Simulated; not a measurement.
# Dielectric response of Li2Se (111) films, part 2 of 2

Wanted: ε of antifluorite Li2Se (111) by finite fields on slabs, and the band edges against the vacuum where run.

Plane-wave DFT, PBE, built-in PAW (set soft_1); PAW set soft_1 (the session's first sound run).

So far, gap on the k-mesh (eV): step 2 (relaxing the slab, 6 atoms, units 2) 3.23; step 10 (atoms held, 9 atoms, units 3, field 0.05 V/Å) 3.20; step 11 (single point, 9 atoms, units 3, field -0.05 V/Å) 3.20; step 13 (field on, atoms free, 9 atoms, units 3, field 0.05 V/Å) 3.21; step 14 (relaxing in the field, 9 atoms, units 3, field -0.05 V/Å) 3.21.

### 16. Relaxation, 15 atoms, units 5

This step: plane-wave DFT, PBE, built-in PAW (set soft_1); PAW set soft_1.

System of this step: Li2Se (111), 5 units. The cell holds 15 atoms: 10 Li and 5 Se. Its edges and angles: a = 4.243 Å, b = 4.243 Å, c = 33.588 Å, α = 90.0°, β = 90.0°, γ = 120.0°. It derives from Li2Se (antifluorite Li2Se). Vacuum lies along c.

Input file input.yaml:

```yaml
crystal:
  lattice:
    - [4.24264069, 0.0, 0.0]
    - [-2.12132034, 3.67423461, 0.0]
    - [0.0, 0.0, 33.5884572681]
  atoms:
    - { symbol: Li, position: [0.66666667, 0.33333333, 0.2679491924] }
    - { symbol: Se, position: [0.33333333, 0.66666667, 0.2937326155] }
    - { symbol: Li, position: [0.0, 0.0, 0.3195160386] }
    - { symbol: Li, position: [0.33333333, 0.66666667, 0.3710828847] }
    - { symbol: Se, position: [0.0, 0.0, 0.3968663077] }
    - { symbol: Li, position: [0.66666667, 0.33333333, 0.4226497308] }
    - { symbol: Li, position: [0.0, 0.0, 0.4742165769] }
    - { symbol: Se, position: [0.66666667, 0.33333333, 0.5] }
    - { symbol: Li, position: [0.33333333, 0.66666667, 0.5257834231] }
    - { symbol: Li, position: [0.66666667, 0.33333333, 0.5773502692] }
    - { symbol: Se, position: [0.33333333, 0.66666667, 0.6031336923] }
    - { symbol: Li, position: [0.0, 0.0, 0.6289171153] }
    - { symbol: Li, position: [0.33333333, 0.66666667, 0.6804839614] }
    - { symbol: Se, position: [0.0, 0.0, 0.7062673845] }
    - { symbol: Li, position: [0.66666667, 0.33333333, 0.7320508076] }
kpoints:
  mp_grid: { grid: [6, 6, 1] }
hamiltonian:
  xc: pbe
  pseudopotentials: { kind: paw, paw: { folder: soft_1 } }
scf:
  occupations: { method: fixed }
  convergence: { dr2_threshold: 1.0e-09 }
efield:
  axis: 3
  dipole_correction: true
  ramp_position: 0.97
  ramp_width: 0.06
relax:
  f_tol: 0.003
  max_steps: 100
output:
  eigenvalues: true
  dos: { projected: true, e_range: [-7, 7] }
  write_potential: true
  write_density: true
  volumetric_format: npy
checkpoint:
  write: rel5.run
  compress: false
  write_wavefunctions: false
```

The run is started by

```
dft run input.yaml --threads 4 --pin off --max-ram 8192MiB --backend cpu --events-out ev --progress --plain --runs-dir out
```

The job ended after 88 s (4 threads of Arm Neoverse N1, shared host; peak memory 1.1 GiB).

The steps of the relaxation:

```tsv
step	energy less that of the first step (eV)	largest force component (eV/Å)
1	0.0000	0.3978
2	-0.0713	0.1356
3	-0.0789	0.0182
4	-0.0791	0.0113
5	-0.0792	0.0008
```

Forces are held to the 6 operations that the run works with; a distortion that breaks them can't arise in this run.

The atoms that moved most (Å):

```tsv
atom	dx	dy	dz	length
Li1	0.000	0.000	0.183	0.183
Li15	0.000	0.000	-0.183	0.183
Se14	0.000	0.000	0.044	0.044
Se2	0.000	0.000	-0.044	0.044
Li12	0.000	0.000	0.024	0.024
Li4	0.000	0.000	-0.024	0.024
Li3	0.000	0.000	0.013	0.013
Li13	0.000	0.000	-0.013	0.013
```

Running mean over 3.464 Å of the planar mean; the ramp of the sawtooth is left out. Electron's electrostatic potential energy less the highest filled level against z:

```tsv
z (Å)	electron's electrostatic potential energy less the highest filled level (eV)
4	4.58
5	4.58
6	4.55
7	4.26
8	2.47
9	0.719
10	-0.0400
11	-0.177
12	0.0208
13	0.0189
14	0.0506
15	0.0382
16	0.0342
17	0.0288
18	0.0366
19	0.0485
20	0.0358
21	0.0122
22	-0.0254
23	-0.203
24	0.112
25	1.46
26	3.29
27	4.47
28	4.57
29	4.58
30	4.58
```

The relaxation took 5 steps and lowered the energy by 0.079 eV; the largest force on the free atoms ends at 8.0e-4 eV/Å.

The gap is 3.17 eV, with the valence edge 4.58 eV and the conduction edge 1.41 eV under the upper vacuum level.

### 17. Atoms held, 15 atoms, units 5, field 0.05 V/Å

Input file input.yaml:

```yaml
crystal:
  lattice:
    - [4.2426406861, -2.9e-09, 0.0]
    - [-2.1213203406, 3.6742346148, 0.0]
    - [0.0, 0.0, 33.5884572681]
  atoms:
    - { symbol: Li, position: [0.6666666667, 0.3333333333, 0.2733850645] }
    - { symbol: Se, position: [0.3333333333, 0.6666666667, 0.2924306535] }
    - { symbol: Li, position: [0.0, 0.0, 0.3198931457] }
    - { symbol: Li, position: [0.3333333333, 0.6666666667, 0.3703791429] }
    - { symbol: Se, position: [0.0, 0.0, 0.3967485599] }
    - { symbol: Li, position: [0.6666666667, 0.3333333333, 0.4225032697] }
    - { symbol: Li, position: [0.0, 0.0, 0.4741812539] }
    - { symbol: Se, position: [0.6666666667, 0.3333333333, 0.4999999999] }
    - { symbol: Li, position: [0.3333333333, 0.6666666667, 0.5258187461] }
    - { symbol: Li, position: [0.6666666667, 0.3333333333, 0.5774967302] }
    - { symbol: Se, position: [0.3333333333, 0.6666666667, 0.6032514399] }
    - { symbol: Li, position: [0.0, 0.0, 0.6296208573] }
    - { symbol: Li, position: [0.3333333333, 0.6666666667, 0.6801068543] }
    - { symbol: Se, position: [0.0, 0.0, 0.7075693465] }
    - { symbol: Li, position: [0.6666666667, 0.3333333333, 0.7266149357] }
kpoints:
  mp_grid: { grid: [6, 6, 1] }
hamiltonian:
  xc: pbe
  pseudopotentials: { kind: paw, paw: { folder: soft_1 } }
scf:
  occupations: { method: fixed }
  convergence: { dr2_threshold: 1.0e-10 }
efield:
  axis: 3
  dipole_correction: true
  ramp_position: 0.97
  ramp_width: 0.06
  amplitude: 0.05
output:
  write_potential: true
  write_density: true
  volumetric_format: npy
```

Run time: 19 s. Hardware: 4 threads; peak memory 1 GiB.

The dipole is 0.0600 e·Å, and the gap on the mesh 3.151 eV.

### 18. Single point, 15 atoms, units 5, field -0.05 V/Å

input.yaml: that of step 17 with these lines changed.

```diff
@@ -34,3 +34,3 @@
   ramp_width: 0.06
-  amplitude: 0.05
+  amplitude: -0.05
 output:
```

Elapsed: 19 s, on 4 threads; peak memory 1.1 GiB.

The dipole is -0.0600 e·Å, and the gap on the mesh 3.151 eV.

### 19. Response with the atoms held, 15 atoms, units 5

This step: plane-wave DFT, PBE, built-in PAW (set soft_1); response to a field along the normal, atoms held; PAW set soft_1.

Local field over the applied field, running mean. From the potentials at -0.05 and 0.05 V/Å; running mean over 3.464 Å, taken twice. The local field over applied field by z:

z (Å), local field over applied field and a bar from the least value:
```
        5      0.979 ##############################
        6      0.915 ###########################
        7      0.777 ######################
        8      0.580 ##############
        9      0.390 #######
       10      0.267 ##
       11      0.221 
       12      0.220 
       13      0.225 
       14      0.228 
       15      0.230 
       16      0.230 
       17      0.230 
       18      0.230 
       19      0.229 
       20      0.227 
       21      0.224 
       22      0.218 
       23      0.231 #
       24      0.308 ###
       25      0.462 #########
       26      0.665 #################
       27      0.843 ########################
       28      0.950 ############################
       29      0.989 ##############################
```

The induced dipole is that of a conductor 13.94 Å thick.

### 20. Relaxing in the field, 15 atoms, units 5, field 0.05 V/Å

This step: plane-wave DFT, PBE, built-in PAW (set soft_1); PAW set soft_1.

input.yaml: that of step 18 with these lines changed.

```diff
@@ -34,3 +34,6 @@
   ramp_width: 0.06
-  amplitude: -0.05
+  amplitude: 0.05
+relax:
+  f_tol: 0.0006
+  max_steps: 70
 output:
```

Wall time 35 s (4 threads); peak memory 1.1 GiB.

The relaxation took 3 steps and lowered the energy by 2.5e-4 eV; the largest force on the free atoms ends at 2.4e-4 eV/Å.

The dipole is 0.0700 e·Å, and the gap on the mesh 3.165 eV.

### 21. Field on, atoms free, 15 atoms, units 5, field -0.05 V/Å

input.yaml: that of step 20 with these lines changed.

```diff
@@ -34,3 +34,3 @@
   ramp_width: 0.06
-  amplitude: 0.05
+  amplitude: -0.05
 relax:
```

The job ended after 35 s (4 threads; peak memory 1.1 GiB).

The relaxation took 3 steps and lowered the energy by 2.5e-4 eV; the largest force on the free atoms ends at 2.4e-4 eV/Å.

The dipole is -0.0700 e·Å, and the gap on the mesh 3.165 eV.

### 22. Response with the atoms relaxed, 15 atoms, units 5

This step: plane-wave DFT, PBE, built-in PAW (set soft_1); response to a field along the normal, atoms relaxed; PAW set soft_1.

Local field over the applied field, running mean. From the potentials at -0.05 and 0.05 V/Å; running mean over 3.464 Å, taken twice. The local field over applied field by z:

z (Å), local field over applied field and a bar from the least value:
```
        5      0.981 ##############################
        6      0.886 ##########################
        7      0.694 ####################
        8      0.465 ############
        9      0.221 ####
       10      0.147 #
       11      0.104 
       12      0.125 #
       13      0.141 #
       14      0.122 #
       15      0.121 #
       16      0.119 #
       17      0.120 #
       18      0.120 #
       19      0.122 #
       20      0.124 #
       21      0.146 #
       22      0.113 
       23      0.119 
       24      0.160 ##
       25      0.314 #######
       26      0.570 ################
       27      0.775 #######################
       28      0.945 ############################
       29      0.991 ##############################
```

The induced dipole is that of a conductor 16.26 Å thick.

### 23. Electronic ε from the series

This step: plane-wave DFT, PBE, built-in PAW (set soft_1); permittivity from the thickness series, atoms held; PAW set soft_1.

Each added layer adds t(1 − 1/ε) to the dipole term, so the slope against thickness gives ε without a choice of where the film ends.

This step gave:

```yaml
slope: 0.7705
intercept_of_the_fit: 2.208 Å
eps_of_the_interior: 4.357
```

Table of equivalent conductor thickness by distance between the outer atoms:

```tsv
distance between the outer atoms (Å)	equivalent conductor thickness (Å)
4.81	5.91
8.28	8.59
15.22	13.9
```

By hand, from the thinnest and the thickest film: slope = (13.936 − 5.911) / (15.223 − 4.809) = 0.771, so ε = 1/(1 − 0.771) = 4.36.

### 24. Static ε from the series

This step: plane-wave DFT, PBE, built-in PAW (set soft_1); permittivity from the thickness series, atoms relaxed; PAW set soft_1.

The same fit for the relaxed films. The nearer its slope lies to 1, the more ε hangs on small errors.

Numbers from this step:

```
slope                : 0.8788
intercept of the fit : 2.879 Å
ε of the interior    : 8.249
```

The equivalent conductor thickness by distance between the outer atoms:

```tsv
distance between the outer atoms (Å)	equivalent conductor thickness (Å)
4.81	7.10
8.28	10.2
15.22	16.3
```

By hand, from the thinnest and the thickest film: slope = (16.255 − 7.104) / (15.222 − 4.808) = 0.879, so ε = 1/(1 − 0.879) = 8.25. One nm of such a film has the capacitance of 3.9/8.25 = 0.47 nm of SiO₂ (its equivalent oxide thickness).

### 25. The bulk crystal

This step: plane-wave DFT, PBE, built-in PAW (set soft_1); PAW set soft_1.

System of this step: antifluorite Li2Se. The structure is cubic, space group Fm-3m (No. 225). Conventional cell: a = 6.000 Å, b = 6.000 Å, c = 6.000 Å, α = 90.00°, β = 90.00°, γ = 90.00°. Nearest to Se lie 8 Li at 2.60 Å. Nearest to Li lie 4 Se at 2.60 Å. Farther neighbours and most contacts between anions are not listed.

Band edges are better read in the bulk than in a thin slab, where confinement and surface states shift them. The bulk run gives them against its mean potential.

Input file input.yaml:

```yaml
crystal:
  lattice:
    - [0.0, 3.0, 3.0]
    - [3.0, 0.0, 3.0]
    - [3.0, 3.0, 0.0]
  atoms:
    - { symbol: Se, position: [0.0, 0.0, 0.0] }
    - { symbol: Li, position: [0.25, 0.25, 0.25] }
    - { symbol: Li, position: [0.75, 0.75, 0.75] }
kpoints:
  mp_grid: { grid: [8, 8, 8] }
  band_path: { path: [VBM, CBM], npoints: 1 }
hamiltonian:
  xc: pbe
  pseudopotentials: { kind: paw, paw: { folder: soft_1 } }
scf:
  occupations: { method: fixed }
  convergence: { dr2_threshold: 1.0e-09 }
output:
  eigenvalues: true
checkpoint:
  write: bulk.run
  compress: false
  write_wavefunctions: false
```

Run time: 1.8 s. Hardware: 4 threads; peak memory 0.3 GiB.

Numbers from this step:

```
gap on the k-mesh                  : 2.979 eV
gap along the path                 : 2.979 eV
smallest direct gap along the path : 3.391 eV
gap, the smaller of path and mesh  : 2.979 eV
```

The gap is 2.98 eV.

### 26. Band edges against the vacuum, levels PBE

This step: plane-wave DFT, PBE, built-in PAW (set soft_1); band edges against the vacuum, bulk levels by PBE; PAW set soft_1.

System of this step: Li2Se (111), 5 units. The cell holds 15 atoms: 10 Li and 5 Se. Cell: a = 4.243 Å, b = 4.243 Å, c = 33.588 Å, α = 90.0°, β = 90.0°, γ = 120.0°. It derives from Li2Se (antifluorite Li2Se). Vacuum lies along c.

The averaged potential in the middle of the thickest slab ties the bulk's levels to the vacuum level.

Input file align.yaml:

```yaml
surface:
  bulk: { run: bulk.run }
  slab: { run: rel5.run, axis: 3 }
  face: plus
  period: 3.4641
```

The run is started by

```
dft align-bands align.yaml -- --threads 4 --pin off
```

Elapsed: 0.08 s, on 4 threads.

Numbers from this step:

- ionisation energy: 4.525 eV
- electron affinity: 1.546 eV
- slab level shift: -0.05301 eV

Check by hand: ionisation energy less affinity, 4.53 − (1.55) = 2.98 eV, is the bulk gap at this level.

The program warns that the averaged potential varies by 0.01 eV in the slab's middle, which these edges carry as an error.

### 27. The bulk with HSE06

This step: plane-wave DFT, HSE06, built-in PAW (set soft_1); PAW set soft_1.

System of this step: antifluorite Li2Se. It takes space group Fm-3m (No. 225, cubic). The conventional cell has a = 6.000 Å, b = 6.000 Å, c = 6.000 Å, α = 90.00°, β = 90.00°, γ = 90.00°. Nearest to Se lie 8 Li at 2.60 Å. Nearest to Li lie 4 Se at 2.60 Å. Farther neighbours and most contacts between anions are not listed.

A hybrid functional removes part of the gap error, and is affordable in the small bulk cell.

input.yaml, the sections that differ from step 25:

```yaml
kpoints:
  mp_grid: { grid: [6, 6, 6] }
hamiltonian:
  xc: hse06
  pseudopotentials: { kind: paw, paw: { folder: soft_1 } }
scf:
  occupations: { method: fixed }
  convergence: { dr2_threshold: 1.0e-08 }
checkpoint:
  write: bulk-hse.run
  compress: false
  write_wavefunctions: false
# crystal, output: as in step 25
```

The run is started by

```
dft run input.yaml --threads 4 --pin off --max-ram 8192MiB --backend cpu --events-out ev --progress --plain --runs-dir out
```

Wall time 11 s (4 threads); peak memory 1.6 GiB.

This step gave:

| Item | Value |
| --- | --- |
| gap on the k-mesh | 3.821 eV |

The gap is 3.82 eV.

### 28. Band edges against the vacuum, levels HSE06

This step: plane-wave DFT, PBE, built-in PAW (set soft_1); band edges against the vacuum, bulk levels by HSE06; PAW set soft_1.

System of this step: Li2Se (111), 5 units. The cell holds 15 atoms: 10 Li and 5 Se. Cell: a = 4.243 Å, b = 4.243 Å, c = 33.588 Å, α = 90.0°, β = 90.0°, γ = 120.0°. It derives from Li2Se (antifluorite Li2Se). Vacuum lies along c.

The same line-up with the hybrid's levels.

Input file align.yaml:

```yaml
surface:
  bulk: { run: bulk.run, levels_from: { run: bulk-hse.run } }
  slab: { run: rel5.run, axis: 3 }
  face: plus
  period: 3.4641
```

The run is started by

```
dft align-bands align.yaml -- --threads 4 --pin off
```

Run time: 0.11 s. Hardware: 4 threads.

This step gave:

```
ionisation energy : 5.163 eV
electron affinity : 1.342 eV
```

Check by hand: ionisation energy less affinity, 5.16 − (1.34) = 3.82 eV, is the bulk gap at this level.

The program warns that the averaged potential varies by 0.01 eV in the slab's middle, which these edges carry as an error.

### 29. Varying the input

This step: plane-wave DFT, PBE, built-in PAW (set soft_1).

System of this step: Li2Se (111), 2 units. The cell holds 6 atoms: 4 Li and 2 Se. Its edges and angles: a = 4.243 Å, b = 4.243 Å, c = 23.196 Å, α = 90.0°, β = 90.0°, γ = 120.0°. It derives from Li2Se (antifluorite Li2Se). Vacuum lies along c.

A run with a changed input: it repeats the earlier run at 0.05 V/Å, 2 units with kpoints.mp_grid.grid from [6, 6, 1] to [2, 2, 1] and basis.ecutwfc to 36.7 Ry.

Input file input.yaml:

```yaml
crystal:
  lattice:
    - [4.2426406861, -2.9e-09, 0.0]
    - [-2.1213203406, 3.6742346148, 0.0]
    - [0.0, 0.0, 23.1961524227]
  atoms:
    - { symbol: Li, position: [0.6666666667, 0.3333333333, 0.3963403985] }
    - { symbol: Se, position: [0.3333333333, 0.6666666667, 0.4237330879] }
    - { symbol: Li, position: [0.0, 0.0, 0.4642756741] }
    - { symbol: Li, position: [0.3333333333, 0.6666666667, 0.5357243257] }
    - { symbol: Se, position: [0.0, 0.0, 0.576266912] }
    - { symbol: Li, position: [0.6666666667, 0.3333333333, 0.6036596019] }
kpoints:
  mp_grid: { grid: [2, 2, 1] }
hamiltonian:
  xc: pbe
  pseudopotentials: { kind: paw, paw: { folder: soft_1 } }
scf:
  occupations: { method: fixed }
  convergence: { dr2_threshold: 1.0e-10 }
efield:
  axis: 3
  dipole_correction: true
  ramp_position: 0.97
  ramp_width: 0.06
  amplitude: 0.05
output:
  write_potential: true
  write_density: true
  volumetric_format: npy
basis:
  ecutwfc: "36.7 Ry"
```

The run is started by

```
dft run input.yaml --threads 4 --pin off --max-ram 8192MiB --backend cpu --events-out ev --progress --plain --runs-dir out
```

Wall time 1.9 s (4 threads); peak memory 0.48 GiB.

```tsv
quantity	this run	earlier run	difference
dipole along the normal (e·Å)	0.02589	0.02546	4.3e-4
gap on the k-mesh (eV)	3.141	3.219	-0.079
```

What moves beyond 0.01 in its unit (for the dipole 0.5 % and 5e-5 e·Å): gap on the k-mesh (-0.0788 eV) and dipole along the normal (+0.000426 e·Å).

The change shows in the results, which are not taken further.

### 30. The same run with other settings

An input spoilt on purpose, to show how the run answers: it repeats the earlier run at 0.05 V/Å, 2 units with efield.ramp_width from 0.06 to 0.9, and scf.max_iter set to 50.

input.yaml: that of step 29 with these lines changed.

```diff
@@ -13,3 +13,3 @@
 kpoints:
-  mp_grid: { grid: [2, 2, 1] }
+  mp_grid: { grid: [6, 6, 1] }
 hamiltonian:
@@ -20,2 +20,3 @@
   convergence: { dr2_threshold: 1.0e-10 }
+  max_iter: 50
 efield:
@@ -24,3 +25,3 @@
   ramp_position: 0.97
-  ramp_width: 0.06
+  ramp_width: 0.9
   amplitude: 0.05
@@ -30,3 +31 @@
   volumetric_format: npy
-basis:
-  ecutwfc: "36.7 Ry"
```

Wall time 0.23 s (4 threads); peak memory 0.3 GiB.

The program refused the input before any cycle.

The program's message: “Error: efield: ion 0 (Li) at fractional coordinate 0.3963 along the field axis lies inside the sawtooth ramp with 2 of the planes that the density is read on at each end, [0.9575, 0.8825] — the ramp m …”

The fault put into the input: a ramp so wide that it reaches the atoms.

### 31. Outcome

| Property | Result |
| --- | --- |
| electronic ε from the thickness series | 4.36 |
| static ε from the thickness series | 8.25 |
| local electronic ε, middle of 5 units | 4.35 |
| ionisation energy, levels by PBE | 4.53 eV |
| electron affinity, levels by PBE | 1.55 eV |
| ionisation energy, levels by HSE06 | 5.16 eV |
| electron affinity, levels by HSE06 | 1.34 eV |

In words: The films give an electronic ε of 4.36 and a static ε of 8.25. The slope of the series and the field inside the thickest film give 4.36 and 4.35, in agreement. Ions raise ε from 4.36 to 8.25. HSE06 levels deepen the valence edge by 0.64 eV on the same PBE surface dipole. The alignment warns that the averaged potential still varies by 0.01 eV in the slab's middle, which the band edges carry as an error. The in-plane lattice constants are held at typed bulk values. Semilocal functionals tend to overestimate the electronic ε a little.

[Logs are printed without paths, hosts, clocks, repeated set-up lines and the standing remarks that a program may print on its own settings, such as how far it seeks lower states.]

[Hosts, paths, dates, database ids (printed as entryN), source tags and the programs' standing remarks are cut or masked in the printed files.]

[Maps of the electrostatic potential energy from the program leave out the sawtooth potential of an applied field or a dipole correction, so their vacuum need not be flat; planar profiles and work functions include it.]
